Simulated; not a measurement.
# What other settings do to the phonons of HfSi (model cell, started as rocksalt type)

Which inputs matter for the phonons of HfSi (model cell, started as rocksalt type), and which break the run?

Program: an electronic-structure code. Level of theory: DFT PBE, scalar-relativistic, plane waves, PAW. Results are calculated unless marked as measured.

Most raw output is cut from this account.

The structure was built from a prototype and need not be the compound's stable phase.

## (1) The structure

The structure is cubic, space group Fm-3m (No. 225). Conventional cell: a = 5.356 Å, b = 5.356 Å, c = 5.356 Å, α = 90.00°, β = 90.00°, γ = 90.00°. Nearest to Hf lie 6 Si at 2.68 Å. Nearest to Si lie 6 Hf at 2.68 Å. Farther neighbours are not listed.

Structure file:

```cif
data_structure
_symmetry_space_group_name_H-M 'Fm-3m'
_symmetry_Int_Tables_number 225
_cell_length_a 5.3556
_cell_length_b 5.3556
_cell_length_c 5.3556
_cell_angle_alpha 90.000
_cell_angle_beta 90.000
_cell_angle_gamma 90.000
_cell_volume 153.61
loop_
_atom_site_label
_atom_site_type_symbol
_atom_site_symmetry_multiplicity
_atom_site_Wyckoff_symbol
_atom_site_fract_x
_atom_site_fract_y
_atom_site_fract_z
_atom_site_occupancy
Hf1 Hf 4 a 0.00000 0.00000 0.00000 1
Si1 Si 4 b 0.50000 0.00000 0.00000 1
```

## (2) Phonons on a q mesh

The cell comes from relaxations at this level that are not shown. Stability and thermal properties need the whole zone. Linear response on a 4×4×4 q mesh gives force constants as far as a supercell of that size would.

Contents of input.yaml:

```yaml
crystal:
  lattice:
    - [0.0, 2.677801135, 2.677801135]
    - [2.677801135, 0.0, 2.677801135]
    - [2.677801135, 2.677801135, 0.0]
  atoms:
    - { symbol: Hf, position: [0.0, 0.0, 0.0] }
    - { symbol: Si, position: [0.5, 0.5, 0.5] }
kpoints:
  mp_grid: { grid: [12, 12, 12] }
hamiltonian:
  xc: pbe
scf:
  occupations: { method: methfessel_paxton, width: 0.15 }
output:
  eigenvalues: true
phonons:
  method: dfpt
  qmesh: [4, 4, 4]
  temperatures: { t_max: 1000, t_step: 50 }
  qpath:
    path:
      - [[0.0, 0.0, 0.0], [0.5, 0.0, 0.5], [0.625, 0.25, 0.625]]
      - [[0.375, 0.375, 0.75], [0.0, 0.0, 0.0], [0.5, 0.5, 0.5], [0.5, 0.25, 0.75], [0.5, 0.0, 0.5]]
    npoints: 10
```

On the command line:

```
dft run input.yaml --threads 4 --pin off --max-ram 7168MiB --backend cpu --events-out ev --progress --plain --runs-dir out
```

It took 6.1 min on 4 threads of Arm Neoverse V1, shared host; peak memory 3.1 GiB.

This step gave:

* volume per atom: 19.20 Å³
* gap on the k-mesh: 0 eV
* sum-rule residual before enforcement: 3.07e-6 eV/Å²
* lowest frequency on the path: 0 cm⁻¹
* point group: m-3m
* highest frequency on the path or at a solved wavevector: 353.5 cm⁻¹
* mean frequency: 217.1 cm⁻¹
* Debye temperature (second moment): 459 K
* logarithmic mean frequency: 179.6 cm⁻¹
* highest optical mode at the zone centre (no LO-TO term): 334.9 cm⁻¹
* lowest optical zone-centre mode: 334.9 cm⁻¹
* lowest mode on the q mesh (acoustic modes at Γ apart): 51.41 cm⁻¹
* zero-point energy per atom: 40.37 meV
* heat capacity at 300 K: 22.34 J/(mol atoms K)
* vibrational entropy at 300 K: 30.04 J/(mol atoms K)
* edges of the widest gap between branches, on path and mesh: 155.6, 316.5 cm⁻¹

Frequencies (cm⁻¹) solved at each irreducible wavevector; negative means imaginary. Frequencies by wavevector, by row:

```
q in reciprocal lattice units  star  mode 1  mode 2  mode 3  mode 4  mode 5  mode 6
                        0 0 0     1       0       0       0   334.9   334.9   334.9
                     0 0 0.25     8    79.7    79.7   102.8   324.4   324.4   343.3
                     0 0 -0.5     4     119     119   155.6   319.4   319.4   353.5
                  0 0.25 0.25     6    51.4    51.4   126.3   321.2   333.4   333.4
                  0 0.25 -0.5    24     103   106.7   120.3   324.7     331   345.4
                 0 0.25 -0.25    12    67.2   119.5   141.2   321.8   340.4   345.4
                  0 -0.5 -0.5     3    70.9    70.9    76.7   316.5   329.8   329.8
              0.25 -0.5 -0.25     6    80.1    80.1     132   336.8   336.8   338.2
```

Symmetry leaves 8 wavevectors to solve. The lowest mode among them, the acoustic zeros apart, lies at q = (0, 0.25, 0.25) and is real, 51.4 cm⁻¹.

## (3) Test: a typed displacement of 0.01 Å

The change under test: a typed displacement of 0.01 Å. A short step drowns in force noise and a long one picks up anharmonic terms. Against the base run the input also has finite displacements, to which this key belongs, in place of linear response, in a 2×2×2 supercell.

Changes to input.yaml since step 2:

```diff
@@ -17,4 +17,4 @@
 phonons:
-  method: dfpt
-  qmesh: [4, 4, 4]
+  method: fd
+  supercell: [2, 2, 2]
   temperatures: { t_max: 1000, t_step: 50 }
@@ -25 +25,2 @@
     npoints: 10
+  amplitude: 0.01
```

Run time: 1.9 min. Hardware: 4 threads; peak memory 1.9 GiB; 7.6 min of CPU time.

Numbers from this step:

| Property | Result |
| --- | --- |
| atoms in the supercell | 16 |
| sum-rule residual before enforcement | 1.51e-4 eV/Å² |
| mean frequency | 215.3 cm⁻¹ |
| Debye temperature (second moment) | 454 K |
| logarithmic mean frequency | 180 cm⁻¹ |
| zero-point energy per atom | 40.05 meV |
| heat capacity at 300 K | 22.39 J/(mol atoms K) |
| vibrational entropy at 300 K | 29.96 J/(mol atoms K) |

Patterns of degenerate modes are one choice out of their space. Modes at Γ, with each element's share of the kinetic energy:

| mode | frequency (cm⁻¹) | symmetry | Hf % | Si % |
| --- | --- | --- | --- | --- |
| 1 | 0.0 | acoustic | 86 | 14 |
| 2 | 0.0 | acoustic | 86 | 14 |
| 3 | 0.0 | acoustic | 86 | 14 |
| 4 | 334.9 | T1u | 14 | 86 |
| 5 | 334.9 | T1u | 14 | 86 |
| 6 | 334.9 | T1u | 14 | 86 |

Displacements in mode 6 (334.9 cm⁻¹), the largest set to 1:
```
Hf1  0.00  0.00 -0.16
Si2  0.00  0.00  1.00
```

With finite displacements and a typed displacement of 0.01 Å in place of linear response, the modes at Γ move by less than 0.1 cm⁻¹.

## (4) Test: a typed displacement of 0.08 Å

The change under test: a typed displacement of 0.08 Å. A short step drowns in force noise and a long one picks up anharmonic terms. Against the base run the input also has finite displacements, to which this key belongs, in place of linear response, in a 2×2×2 supercell.

Changes to input.yaml since step 3:

```diff
@@ -25,2 +25,2 @@
     npoints: 10
-  amplitude: 0.01
+  amplitude: 0.08
```

Wall time 6.4 min (4 threads); peak memory 2 GiB; 25 min of CPU time.

Numbers from this step:

```
sum-rule residual before enforcement                    : 6.22e-4 eV/Å²
highest frequency on the path or at a solved wavevector : 353.6 cm⁻¹
mean frequency                                          : 215.4 cm⁻¹
logarithmic mean frequency                              : 180.1 cm⁻¹
highest optical mode at the zone centre (no LO-TO term) : 335.0 cm⁻¹
lowest optical zone-centre mode                         : 335.0 cm⁻¹
zero-point energy per atom                              : 40.06 meV
vibrational entropy at 300 K                            : 29.95 J/(mol atoms K)
```

Patterns of degenerate modes are one choice out of their space. Modes at Γ, with each element's share of the kinetic energy:

| mode | frequency (cm⁻¹) | symmetry | Hf % | Si % |
| --- | --- | --- | --- | --- |
| 1 | 0.0 | acoustic | 86 | 14 |
| 2 | 0.0 | acoustic | 86 | 14 |
| 3 | 0.0 | acoustic | 86 | 14 |
| 4 | 335.0 | T1u | 14 | 86 |
| 5 | 335.0 | T1u | 14 | 86 |
| 6 | 335.0 | T1u | 14 | 86 |

With finite displacements and a typed displacement of 0.08 Å in place of linear response, the modes at Γ move by up to 0.1 cm⁻¹. The program judged the typed step too long and went on with 0.02 Å, as its log says.

## (5) Test: Anderson mixing at beta 1.5

The change under test: Anderson mixing at beta 1.5. Strong mixing can keep the SCF from settling. Against the base run the input also has no q mesh and a cap on SCF iterations.

input.yaml, the sections that differ from step 4:

```yaml
scf:
  occupations: { method: methfessel_paxton, width: 0.15 }
  max_iter: 80
  mixing: { algorithm: anderson, beta: 1.5, ndim: 1, preconditioner: none }
phonons:
  method: dfpt
# crystal, kpoints, hamiltonian, output: as in step 4
```

The job ended after 0.01 s (4 threads; peak memory 0.19 GiB).

The input was rejected at the start.

The program's message: “Error: invalid value for `scf.mixing.beta`: must be finite and in (0, 1]; got 1.5”

The fault put into the input: mixing far too strong.

## (6) Summary of results

- highest optical mode at the zone centre (no LO-TO term), base: 335 cm⁻¹
- lowest optical zone-centre mode, base: 335 cm⁻¹
- highest optical mode at the zone centre (no LO-TO term), a typed displacement of 0.01 Å: 335 cm⁻¹
- lowest optical zone-centre mode, a typed displacement of 0.01 Å: 335 cm⁻¹
- highest optical mode at the zone centre (no LO-TO term), a typed displacement of 0.08 Å: 335 cm⁻¹
- lowest optical zone-centre mode, a typed displacement of 0.08 Å: 335 cm⁻¹

In words: With finite displacements and a typed displacement of 0.01 Å in place of linear response, the modes at Γ move by less than 0.1 cm⁻¹. With finite displacements and a typed displacement of 0.08 Å in place of linear response, the modes at Γ move by up to 0.1 cm⁻¹. The program judged the typed step too long and went on with 0.02 Å, as its log says. With Anderson mixing at beta 1.5 the run was refused at the start: mixing far too strong. With no gap, or one that is small against the smearing, the frequencies hang on the k mesh and the smearing, most of all near Kohn anomalies. Spin-orbit coupling is left out, which can matter for the heavy elements here. The starting cell was built on a prototype and not taken from a measurement, so the phase need not exist. These are harmonic frequencies at zero temperature: anharmonic shifts, linewidths and thermal expansion are left out.

[Logs are printed without paths, hosts, clocks, repeated set-up lines and the standing remarks that a program may print on its own settings, such as how far it seeks lower states.]

[Hosts, paths, dates, database ids (printed as entryN), source tags and the programs' standing remarks are cut or masked in the printed files.]
